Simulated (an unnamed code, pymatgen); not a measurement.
## Indexing a powder pattern

A single-phase powder gives the lines below with Cu Kα (mean) X-rays, λ = 1.54184 Å. Its formula is Mn4Zn.

Calculated pattern (pymatgen): kinematic powder X-ray diffraction, neutral independent atoms without anomalous dispersion, Lorentz-polarisation factor of an unpolarised beam without monochromator, no thermal factor. In this Laue class inequivalent planes fall at the same angle; a line is named by one strong member, which may differ between radiations. Listed are lines of intensity 1 or more between 5° and 80°.

```
2θ (°)      I
26.234    2.8
35.226    2.0
44.449   31.3
44.667  100.0
47.103    1.4
51.988   59.9
60.413    1.5
67.946    1.2
73.506    1.4
76.448   15.3
76.763   17.6
```

Find the lattice, the cell and the symmetry.

The lines index on hexagonal axes, where 1/d² = 4(h² + hk + k²)/(3a²) + l²/c². Least squares over the listed lines gives 4/(3a²) = 0.216220 and 1/c² = 0.001070 Å⁻².

```
2θ (°)  1/d² obs     hkl  1/d² calc
26.234   0.08666     009    0.08666
35.226   0.15406  0 0 12    0.15406
44.449   0.24072  0 0 15    0.24072
44.667   0.24296     015    0.24297
47.103   0.26864     107    0.26864
51.988   0.32321  1 0 10    0.32321
60.413   0.42591  0 1 14    0.42591
67.946   0.52541  0 1 17    0.52541
73.506   0.60244  1 0 19    0.60244
76.448   0.64416  0 1 20    0.64416
76.763   0.64866     110    0.64866
```

Cell: a = 2.4833 Å, c = 30.5729 Å; volume 163.3 Å³.

All indices obey -h+k+l=3n, so the lattice is rhombohedrally centred (R). The space group sets no further condition on zones or rows. Absences alone leave R3, R-3, R32, R3m and R-3m; intensities must choose among them.

In the model, 3 formula units of Mn4Zn fill the cell, 10.9 Å³ a site, density 8.70 g/cm³.

The pattern was computed from this structure, Mn4Zn, R-3m (no. 166):

| site | atom | x | y | z |
| --- | --- | --- | --- | --- |
| 3a | Zn | 0 | 0 | 0 |
| 6c | Mn | 2/3 | 1/3 | 0.7384 |
| 6c | Mn | 0 | 0 | 0.7995 |

A made-up structure: cell and coordinates come from a PBEsol relaxation of a made-up starting structure.

Measured cost of the runs behind these results (Mn4Zn), all on 4 threads of Arm Neoverse V2, shared host:

| program | run | level | atoms | k-mesh | cutoff | wall time |
| --- | --- | --- | --- | --- | --- | --- |
| pymatgen | X-ray powder pattern | – | – | – | – | 1.1 s |
| unnamed code | cell relaxation | PBEsol, spin-polarised | 5 | 12×12×12 | 420 eV | 3.3 min |

[Logs are printed without paths, hosts, clocks, repeated set-up lines and the standing remarks that a program may print on its own settings, such as how far it seeks lower states.]

[A formula made up here can match a known compound.]
